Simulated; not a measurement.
# BaZnPd in the AlB2 type: phonon-mediated transition temperature, part 2 of 2

What Tc do the phonons of BaZnPd in the AlB2 type give, and how does it depend on μ*? The cell shown first is a relaxed one, from steps not shown here.

DFT PBE, scalar-relativistic, plane waves, PAW; PAW set soft_1.

So far, log mean phonon energy ħω_log (meV): step 2 (coupling and resistivity: q 3×3×2, k 6×6×6, scattering 8×8×8) 8.95.

The structure was built from a prototype and need not be the compound's stable phase.

### 3. Electron–phonon run: scattering mesh 12×12×12

The next rung changes the scattering mesh, which samples the Fermi surface.

input.yaml

```yaml
crystal:
  lattice:
    - [4.5294048752, 2.795e-06, 0.0]
    - [-2.2647048581, 3.9225782885, 0.0]
    - [0.0, 0.0, 4.5843473109]
  atoms:
    - { symbol: Ba, position: [0.0, 0.0, 0.0] }
    - { symbol: Zn, position: [0.3333333333, 0.6666666667, 0.5] }
    - { symbol: Pd, position: [0.6666666667, 0.3333333333, 0.5] }
kpoints:
  mp_grid: { grid: [6, 6, 6] }
hamiltonian:
  xc: pbe
  pseudopotentials: { kind: paw, paw: { folder: soft_1 } }
scf:
  occupations: { method: methfessel_paxton, width: 0.2 }
output:
  eigenvalues: true
phonons:
  method: dfpt
  qmesh: [3, 3, 2]
  temperatures: { t_max: 1000, t_step: 50 }
  qpath:
    path:
      - [[0.0, 0.0, 0.0], [0.5, 0.0, 0.0], [0.33333333, 0.33333333, 0.0], [0.0, 0.0, 0.0], [0.0, 0.0, 0.5], [0.5, 0.0, 0.5], [0.33333333, 0.33333333, 0.5], [0.0, 0.0, 0.5]]
      - [[0.5, 0.0, 0.5], [0.5, 0.0, 0.0]]
      - [[0.33333333, 0.33333333, 0.5], [0.33333333, 0.33333333, 0.0]]
    npoints: 10
  electrical_resistivity:
    mesh: [12, 12, 12]
    temperatures: [20.0, 50.0, 77.0, 100.0, 150.0, 200.0, 300.0, 400.0, 600.0, 800.0]
  superconductivity: { mesh: [12, 12, 12] }
```

Started as:

```bash
$ dft run input.yaml --threads 4 --pin off --max-ram 12288MiB --backend cpu --events-out ev --progress --plain --runs-dir out
```

Numbers of over 12 decimals in the logs are rounded to 6 here.

The log of the run:

```text
[...]
Crystal: 3 atoms, lattice volume = 81.450 Å³
Basis set: ecut = 420 eV, 1605 PW (Γ), exchange–correlation on 64×64×64 points (8 copies of the dense FFT grid, shifted against one another)
Bands: 24, of which v1, the nominal top of the filled ones, is band 20 counted from 1 (19 counted from 0)
Symmetry: 12 space group operations
k-points: 28 of 216 (time reversal used)
[...]
SCF iter   1: F=—  HF=-16262.261684 eV  |F-HF|=—  |Δ(HF+E_count)|=         —  Δρ=3.89e-1  dr2=2.53e2  ethr=3.10e-3  ⟨swp⟩=8.3  Hψ=3696  notcnv=0
[...]
SCF iter  14: F=-16243.229381 eV  HF=-16243.229381 eV  |F-HF|=5.46e-12  |Δ(HF+E_count)|=  3.09e-11  S|Δr|=    0.00e0  Δρ=8.49e-8  dr2=5.15e-12  ethr=1.00e-12  ⟨swp⟩=8.9  Hψ=3706  notcnv=0
SCF 1 converged in 14 iterations: F = -16243.229381 eV  dr2 = 5.15e-12
[...]
SCF iter   6: F=-16243.229381 eV  HF=-16243.229381 eV  |F-HF|=9.09e-12  |Δ(HF+E_count)|=  5.46e-12  S|Δr|=    0.00e0  Δρ=8.19e-8  dr2=7.96e-12  ethr=1.00e-12  ⟨swp⟩=2.4  Hψ=1257  notcnv=0
SCF 2 converged in 6 iterations: F = -16243.229381 eV  dr2 = 7.96e-12
[...]
NSCF: frozen V_eff on 28 k-points
[...]
SCF iter   1: F=—  HF=-16262.261684 eV  |F-HF|=—  |Δ(HF+E_count)|=         —  Δρ=3.89e-1  dr2=2.53e2  ethr=3.10e-3  ⟨swp⟩=8.3  Hψ=3696  notcnv=0
[...]
SCF iter  14: F=-16243.229381 eV  HF=-16243.229381 eV  |F-HF|=9.09e-12  |Δ(HF+E_count)|=  3.27e-11  S|Δr|=    0.00e0  Δρ=8.48e-8  dr2=5.17e-12  ethr=1.00e-12  ⟨swp⟩=3.0  Hψ=1546  notcnv=0
SCF 3 converged in 14 iterations: F = -16243.229381 eV  dr2 = 5.17e-12
[...]
SCF converged after 14 iterations
[...]
Free energy (F): -16243.229381 eV
[...]
Internal energy: -16243.233716 eV  (E = F + TS)
E sigma→0 (E₀):  -16243.230465 eV
Entropy (-TS):   0.004335 eV (1.445 meV/atom)
Fermi energy:    10.090277 eV
[...]
--- Band table (eV; the first three rows and the last of 28) ---
  k-point 0: bands = [... 16 lower, 7.2892, 7.6868, 7.6868, 11.4554, 11.5354, 11.5354, 12.1500, 14.1227]
  k-point 1: bands = [... 16 lower, 7.3774, 7.6829, 7.6829, 10.5856, 11.7631, 11.7631, 12.5608, 14.1452]
  k-point 2: bands = [... 16 lower, 7.6158, 7.6465, 7.6465, 9.1760, 12.4113, 12.4113, 13.5734, 13.6623]
  k-point 27: bands = [... 16 lower, 7.6229, 7.8423, 8.1455, 8.3548, 10.6253, 10.9066, 11.2112, 14.8128]
[...]
ASR residual: 7.214e-5 → 0.000e0 eV/Å²; symmetrization residual: 8.883e-7 eV/Å²
  ASR residual per site (eV/Å²): 2.56e-5 7.21e-5 3.90e-5
  Γ frequencies (cm⁻¹): 0.00 0.00 0.00 71.71 83.96 83.96 115.22 150.03 150.03
--- Phonons (arbitrary-q DFPT): 6 irreducible q on the 3×3×2 mesh ---
[...]
interpolated dispersion: 93 rows × 9 modes
[...]
--- Electrical resistivity: potentials and phonons of a 3×3×2 supercell ---
[...]
at the Fermi level of each mesh (of a tensor a third of its trace):
[...]
12×12×12                     0.6693              4.2384    0.2794    0.2757           9.090
          6×6×6                     0.4985              3.8562    0.2203    0.2157           9.064
          3×3×3                     0.4905              3.2664    0.1974    0.1948           9.300
  resistivity on the deck's mesh, µΩ·cm:
[...]
20.00     1.8124e-1              no     1.3586e-1     1.3586e-1     2.7200e-1       2.6513e-1         1.9379e-1
     50.00      2.1388e0              no      1.5185e0      1.5185e0      3.3793e0        2.3014e0          2.1770e0
     77.00      4.3179e0              no      3.0772e0      3.0772e0      6.7992e0        4.4357e0          4.3875e0
    100.00      6.1201e0              no      4.3833e0      4.3833e0      9.5937e0        6.2216e0          6.2200e0
    150.00      9.8565e0              no      7.1301e0      7.1301e0      1.5309e1        9.9968e0          1.0023e1
    200.00      1.3458e1              no      9.8241e0      9.8241e0      2.0724e1        1.3716e1          1.3687e1
    300.00      2.0487e1              no      1.5181e1      1.5181e1      3.1100e1        2.1175e1          2.0840e1
    400.00      2.7403e1              no      2.0520e1      2.0520e1      4.1168e1        2.8769e1          2.7878e1
    600.00      4.1062e1              no      3.1125e1      3.1125e1      6.0936e1        4.4471e1          4.1782e1
    800.00      5.4681e1              no      4.1679e1      4.1679e1      8.0684e1        6.0863e1          5.5661e1
[...]
vibrations of 18 cells: unjudged by the run; compare a larger repeat
[...]
--- Superconductivity: potentials and phonons of a 3×3×2 supercell ---
           mesh         λ    ħω_log (meV)  μ* declared at (meV)
       12×12×12    0.2794           9.090               10.786
          6×6×6    0.2203           9.064               10.826
          3×3×3    0.1974           9.300               10.919
  λ by the species' shares of the modes' patterns: Ba 0.1011, Zn 0.0846, Pd 0.0937
[...]
0.08      0.068         0.068    none_found    none_found    none_found    none_found     none_found
      0.10      0.024         0.024    none_found    none_found    none_found    none_found     none_found
      0.12      0.006         0.006    none_found    none_found    none_found    none_found     none_found
      0.13      0.002         0.002    none_found    none_found    none_found    none_found     none_found
      0.14      0.001         0.001    none_found    none_found    none_found    none_found     none_found
      0.16      0.000         0.000    none_found    none_found    none_found    none_found     none_found
      0.20      0.000         0.000    none_found    none_found    none_found    none_found     none_found
  none_found: no transition down to 0.1 K
[...]
vibrations of 18 cells: unjudged by the run; compare a larger repeat
[...]
```

The job ended after 18 min (4 threads of Arm Neoverse V1, shared host; peak memory 6.9 GiB; 70 min of CPU time).

This step gave:

```yaml
resistivity_at_300_k: 20.49 μΩ cm, mean of the axes
coupling_constant_lambda: 0.2794
density_of_states_at_the_fermi_level: 0.6693 states/eV a spin and cell
log_mean_phonon_energy_omega_log: 9.09 meV
transport_coupling_constant_lambda_tr: 0.2768, 0.2768, 0.2735 (xx, yy, zz)
drude_plasma_energy: 4.689, 4.689, 3.15 eV (xx, yy, zz)
resistivity_times_mean_free_path: 15.73, 15.73, 29.99 × 10⁻¹⁶ Ω m² (xx, yy, zz)
second_moment_phonon_energy_omega: 10.79 meV
```

An empty cell: under 1 mK by a formula, or no transition down to the floor of the Eliashberg search. Transition temperatures:

```
  μ*  McMillan Tc (K)  Allen–Dynes Tc (K)
0.08           0.0675              0.0682
 0.1           0.0239              0.0241
0.12          0.00595               0.006
0.13          0.00245             0.00247
0.14                -                   -
0.16                -                   -
 0.2                -                   -
```

For the log mean phonon energy ħω_log, step 2 gave 8.95 meV; this run, with scattering mesh 12×12×12, gives 9.09 meV.

### 4. Coupling and resistivity: q 3×3×2, k 9×9×6, scattering 12×12×8

The next rung changes the k mesh of the density and its response; the scattering mesh, which samples the Fermi surface.

input.yaml: that of step 3 with these lines changed.

```diff
@@ -10,3 +10,3 @@
 kpoints:
-  mp_grid: { grid: [6, 6, 6] }
+  mp_grid: { grid: [9, 9, 6] }
 hamiltonian:
@@ -29,4 +29,4 @@
   electrical_resistivity:
-    mesh: [12, 12, 12]
+    mesh: [12, 12, 8]
     temperatures: [20.0, 50.0, 77.0, 100.0, 150.0, 200.0, 300.0, 400.0, 600.0, 800.0]
-  superconductivity: { mesh: [12, 12, 12] }
+  superconductivity: { mesh: [12, 12, 8] }
```

The log of the run:

```text
[...]
Crystal: 3 atoms, lattice volume = 81.450 Å³
Basis set: ecut = 420 eV, 1605 PW (Γ), exchange–correlation on 64×64×64 points (8 copies of the dense FFT grid, shifted against one another)
Bands: 24, of which v1, the nominal top of the filled ones, is band 20 counted from 1 (19 counted from 0)
Symmetry: 12 space group operations
k-points: 48 of 486 (time reversal used)
[...]
SCF iter   1: F=—  HF=-16262.261792 eV  |F-HF|=—  |Δ(HF+E_count)|=         —  Δρ=3.90e-1  dr2=2.54e2  ethr=3.10e-3  ⟨swp⟩=8.5  Hψ=6483  notcnv=0
[...]
SCF iter  15: F=-16243.227651 eV  HF=-16243.227651 eV  |F-HF|=1.82e-12  |Δ(HF+E_count)|=  1.46e-11  S|Δr|=    0.00e0  Δρ=7.10e-8  dr2=3.36e-12  ethr=1.00e-12  ⟨swp⟩=4.6  Hψ=5117  notcnv=0
SCF 1 converged in 15 iterations: F = -16243.227651 eV  dr2 = 3.36e-12
[...]
SCF iter   8: F=-16243.227651 eV  HF=-16243.227651 eV  |F-HF|=1.82e-12  |Δ(HF+E_count)|=  3.64e-12  S|Δr|=    0.00e0  Δρ=5.07e-8  dr2=2.46e-12  ethr=1.00e-12  ⟨swp⟩=2.1  Hψ=2090  notcnv=0
SCF 2 converged in 8 iterations: F = -16243.227651 eV  dr2 = 2.46e-12
[...]
SCF iter   1: F=—  HF=-16262.261792 eV  |F-HF|=—  |Δ(HF+E_count)|=         —  Δρ=3.90e-1  dr2=2.54e2  ethr=3.10e-3  ⟨swp⟩=8.5  Hψ=6483  notcnv=0
[...]
SCF iter  15: F=-16243.227651 eV  HF=-16243.227651 eV  |F-HF|=3.64e-12  |Δ(HF+E_count)|=  1.27e-11  S|Δr|=    0.00e0  Δρ=7.09e-8  dr2=3.33e-12  ethr=1.00e-12  ⟨swp⟩=2.0  Hψ=3066  notcnv=0
SCF 3 converged in 15 iterations: F = -16243.227651 eV  dr2 = 3.33e-12
[...]
SCF converged after 15 iterations
[...]
Free energy (F): -16243.227651 eV
[...]
Internal energy: -16243.226860 eV  (E = F + TS)
E sigma→0 (E₀):  -16243.227454 eV
Entropy (-TS):   -0.000791 eV (-0.264 meV/atom)
Fermi energy:    10.129359 eV
[...]
--- Band table (eV; the first three rows and the last of 48) ---
  k-point 0: bands = [... 16 lower, 7.2801, 7.6881, 7.6881, 11.4563, 11.5274, 11.5274, 12.1459, 14.1175]
  k-point 1: bands = [... 16 lower, 7.3681, 7.6845, 7.6845, 10.5778, 11.7551, 11.7551, 12.5681, 14.1511]
  k-point 2: bands = [... 16 lower, 7.6056, 7.6473, 7.6473, 9.1658, 12.4027, 12.4027, 13.5844, 13.6703]
  k-point 47: bands = [... 16 lower, 7.6239, 7.8601, 8.1385, 8.3719, 10.6116, 10.9298, 11.1909, 14.8025]
[...]
ASR residual: 9.324e-5 → 0.000e0 eV/Å²; symmetrization residual: 1.015e-6 eV/Å²
  ASR residual per site (eV/Å²): 1.50e-5 9.32e-5 1.40e-5
  Γ frequencies (cm⁻¹): 0.00 0.00 0.00 74.46 81.17 81.17 117.71 153.73 153.73
--- Phonons (arbitrary-q DFPT): 6 irreducible q on the 3×3×2 mesh ---
[...]
interpolated dispersion: 93 rows × 9 modes
[...]
--- Electrical resistivity: potentials and phonons of a 3×3×2 supercell ---
[...]
at the Fermi level of each mesh (of a tensor a third of its trace):
[...]
12×12×8                     0.6745              4.2225    0.2721    0.2693           9.155
          6×6×4                     0.6504              4.2575    0.2697    0.2681           9.138
  resistivity on the deck's mesh, µΩ·cm:
[...]
20.00     1.7583e-1              no     1.2982e-1     1.2982e-1     2.6784e-1       2.5876e-1         1.8776e-1
     50.00      2.1237e0              no      1.4877e0      1.4877e0      3.3957e0        2.2907e0          2.1606e0
     77.00      4.3064e0              no      3.0352e0      3.0352e0      6.8489e0        4.4316e0          4.3719e0
    100.00      6.1114e0              no      4.3377e0      4.3377e0      9.6587e0        6.2218e0          6.2048e0
    150.00      9.8585e0              no      7.0935e0      7.0935e0      1.5388e1        1.0015e1          1.0011e1
    200.00      1.3471e1              no      9.8057e0      9.8057e0      2.0802e1        1.3750e1          1.3680e1
    300.00      2.0484e1              no      1.5182e1      1.5182e1      3.1088e1        2.1177e1          2.0804e1
    400.00      2.7312e1              no      2.0498e1      2.0499e1      4.0939e1        2.8620e1          2.7744e1
    600.00      4.0629e1              no      3.0920e1      3.0920e1      6.0047e1        4.3735e1          4.1303e1
    800.00      5.3784e1              no      4.1135e1      4.1135e1      7.9083e1        5.9346e1          5.4726e1
[...]
not converged in the mesh (the resistivity at 20 K by 13.13 %; the resistivity at 50 K by 14.15 %; the resistivity at 77 K by 14.68 %; the resistivity at 100 K by 14.64 %; the resistivity at 150 K by 14.15 %; the resistivity at 200 K by 13.46 %; the resistivity at 300 K by 12.09 %; the resistivity at 400 K by 11.08 %; the resistivity at 600 K by 10.08 %; the resistivity at 800 K by 9.68 %): between neighbouring mes [...]
  vibrations of 18 cells: unjudged by the run; compare a larger repeat
[...]
--- Superconductivity: potentials and phonons of a 3×3×2 supercell ---
           mesh         λ    ħω_log (meV)  μ* declared at (meV)
        12×12×8    0.2721           9.155               10.796
          6×6×4    0.2697           9.138               10.866
  λ by the species' shares of the modes' patterns: Ba 0.0990, Zn 0.0824, Pd 0.0907
[...]
0.08      0.054         0.054    none_found    none_found    none_found    none_found     none_found
      0.10      0.018         0.018    none_found    none_found    none_found    none_found     none_found
      0.12      0.004         0.004    none_found    none_found    none_found    none_found     none_found
      0.13      0.001         0.001    none_found    none_found    none_found    none_found     none_found
      0.14      0.000         0.000    none_found    none_found    none_found    none_found     none_found
      0.16      0.000         0.000    none_found    none_found    none_found    none_found     none_found
      0.20      0.000         0.000    none_found    none_found    none_found    none_found     none_found
  none_found: no transition down to 0.1 K
[...]
converged in the mesh: between neighbouring meshes, the two finest first, λ moves by 0.88 % and the anisotropic transition temperature over the full bandwidth at μ* = 0.13 by nothing (neither mesh has one); converged means that the two finest part by at most 2.00 % and 5.00 %
  vibrations of 18 cells: unjudged by the run; compare a larger repeat
[...]
```

Elapsed: 24 min, on 4 threads; peak memory 6.9 GiB; 1.6 h of CPU time.

This step gave:

* zero point energy: 0.05079 eV/cell
* highest frequency, solved or plainly interpolated: 155.8 cm⁻¹
* resistivity at 300 K: 20.48 μΩ cm, mean of the axes
* coupling constant λ: 0.2721
* density of states at the Fermi level: 0.6745 states/eV a spin and cell
* log mean phonon energy ħω_log: 9.155 meV
* transport coupling constant λ_tr: 0.2718, 0.2718, 0.2643 (xx, yy, zz)
* Drude plasma energy: 4.69, 4.69, 3.081 eV (xx, yy, zz)
* resistivity times mean free path: 15.79, 15.79, 31.6 × 10⁻¹⁶ Ω m² (xx, yy, zz)
* second-moment phonon energy ħω₂: 10.80 meV

An empty cell: under 1 mK by a formula, or no transition down to the floor of the Eliashberg search. Transition temperatures:

```csv
μ*,McMillan Tc (K),Allen–Dynes Tc (K)
0.08,0.0538,0.0543
0.1,0.0176,0.0178
0.12,0.00389,0.00392
0.13,0.00147,0.00148
0.14,-,-
0.16,-,-
0.2,-,-
```

The Eliashberg function α²F has structure finer than the step of the table below, so its rows give means over 0.5 meV, whole bins alone (the curve runs from 0.076 to 19.3 meV). Peaks (meV: height): α²F 6.12: 0.183, 8.24: 0.268, 9.30: 0.225, 10.05: 0.163, 13.53: 0.593, 18.21: 0.279; α²F tr 6.27: 0.163, 8.24: 0.258, 9.30: 0.231, 10.05: 0.172, 13.38: 0.567, 18.21: 0.315, 19.12: 0.449.

Table of Eliashberg function α²F by phonon energy; means over each step:

```csv
phonon energy (meV),α²F,α²F tr
0.5,0,0
1.0,6.9e-5,1.2e-5
1.5,3.6e-4,1.6e-4
2.0,0.00125,6.5e-4
2.5,0.00248,0.00140
3.0,0.00438,0.00275
3.5,0.00748,0.00520
4.0,0.0118,0.00915
4.5,0.0173,0.0148
5.0,0.0251,0.0228
5.5,0.0389,0.0352
6.0,0.119,0.103
6.5,0.148,0.145
7.0,0.134,0.137
7.5,0.0462,0.0454
8.0,0.137,0.135
8.5,0.167,0.180
9.0,0.170,0.183
9.5,0.133,0.140
10.0,0.136,0.146
10.5,0.0742,0.0737
11.0,0.0372,0.0343
11.5,0.0307,0.0343
12.0,0.0478,0.0510
12.5,0.0726,0.0738
13.0,0.123,0.132
13.5,0.406,0.378
14.0,0.0445,0.0467
14.5,0.00693,0.00799
15.0,0,0
15.5,0,0
16.0,0,0
16.5,0,0
17.0,0,0
17.5,0,0
18.0,0.0798,0.0922
18.5,0.154,0.164
19.0,0.259,0.270
```

The Eliashberg function α²F has structure finer than the step of the table below, so its rows give means over 0.5 meV, whole bins alone (the curve runs from 0.076 to 19.3 meV). Peaks (meV: height): α²F 8.24: 0.268, 9.30: 0.225, 13.53: 0.593, 18.21: 0.279; Ba 8.24: 0.124, 9.30: 0.134, 10.05: 0.116, 13.53: 0.171; Zn 13.38: 0.402, 18.21: 0.238; Pd 7.03: 0.102, 8.24: 0.120, 12.32: 0.0822, 19.12: 0.113.

Eliashberg function α²F against phonon energy; means over each step:

```csv
phonon energy (meV),α²F,Ba,Zn,Pd
0.5,0,0,0,0
1.0,6.9e-5,1.2e-5,0,1.2e-5
1.5,3.6e-4,1.6e-4,7.9e-5,1.5e-4
2.0,0.00125,5.4e-4,2.5e-4,4.0e-4
2.5,0.00248,0.00111,5.0e-4,8.5e-4
3.0,0.00438,0.00191,9.2e-4,0.00152
3.5,0.00748,0.00335,0.00156,0.00259
4.0,0.0118,0.00523,0.00243,0.00413
4.5,0.0173,0.00762,0.00353,0.00616
5.0,0.0251,0.0108,0.00511,0.00921
5.5,0.0389,0.0163,0.00779,0.0149
6.0,0.119,0.0452,0.0245,0.0496
6.5,0.148,0.0477,0.0323,0.0680
7.0,0.134,0.0265,0.0228,0.0852
7.5,0.0462,0.0112,0.00575,0.0293
8.0,0.137,0.0617,0.0130,0.0624
8.5,0.167,0.0909,0.0150,0.0607
9.0,0.170,0.103,0.0139,0.0539
9.5,0.133,0.0862,0.0103,0.0365
10.0,0.136,0.0970,0.00965,0.0293
10.5,0.0742,0.0487,0.00708,0.0184
11.0,0.0372,0.0195,0.00398,0.0137
11.5,0.0307,0.0111,0.00258,0.0171
12.0,0.0478,0.00495,0.00554,0.0373
12.5,0.0726,0.00502,0.0167,0.0509
13.0,0.123,0.0231,0.0926,0.00740
13.5,0.406,0.104,0.285,0.0171
14.0,0.0445,0.0112,0.0325,7.1e-4
14.5,0.00693,0.00170,0.00514,7.7e-5
15.0,0,0,0,0
15.5,0,0,0,0
16.0,0,0,0,0
16.5,0,0,0,0
17.0,0,0,0,0
17.5,0,0,0,0
18.0,0.0798,0.00460,0.0684,0.00673
18.5,0.154,0.00830,0.127,0.0184
19.0,0.259,0.00659,0.186,0.0662
```

### 5. Summary of results

| Item | Value |
| --- | --- |
| meshes | q 3×3×2, k 9×9×6, scattering 12×12×8 |
| coupling constant λ | 0.272 |
| log mean phonon energy ħω_log | 9.15 meV |
| Allen–Dynes Tc at μ* = 0.1 | 0.0178 K |
| Allen–Dynes Tc at μ* = 0.13 | 0.00148 K |

**Reading.** In the last run (PBE, q 3×3×2, k 9×9×6, scattering 12×12×8), with λ = 0.27 and ħω_log = 9.15 meV, Tc at μ* = 0.13 is 0.0015 K by McMillan's formula and 0.0015 K by Allen and Dynes's. In that run Allen and Dynes's formula gives no transition above 0.05 K at μ* = 0.10 or more. The run's transport test calls it not converged in the mesh; ρ(300 K) moves by 12 % in the component that moves most. Over the runs, λ takes the values 0.239, 0.279 and 0.272, in the order shown. The structure is a hand-built model. The compound is a prototype filled by a generator; whether it can be made, and whether it orders so, was not tested. μ* is a typed number, phonons are harmonic, and spin fluctuations are left out; at μ* = 0.13 McMillan's formula turns 1 % in λ into about 21 % in Tc.

[Logs are printed without paths, hosts, clocks, repeated set-up lines and the standing remarks that a program may print on its own settings, such as how far it seeks lower states.]

[Hosts, paths, dates, database ids (printed as entryN), source tags and the programs' standing remarks are cut or masked in the printed files.]
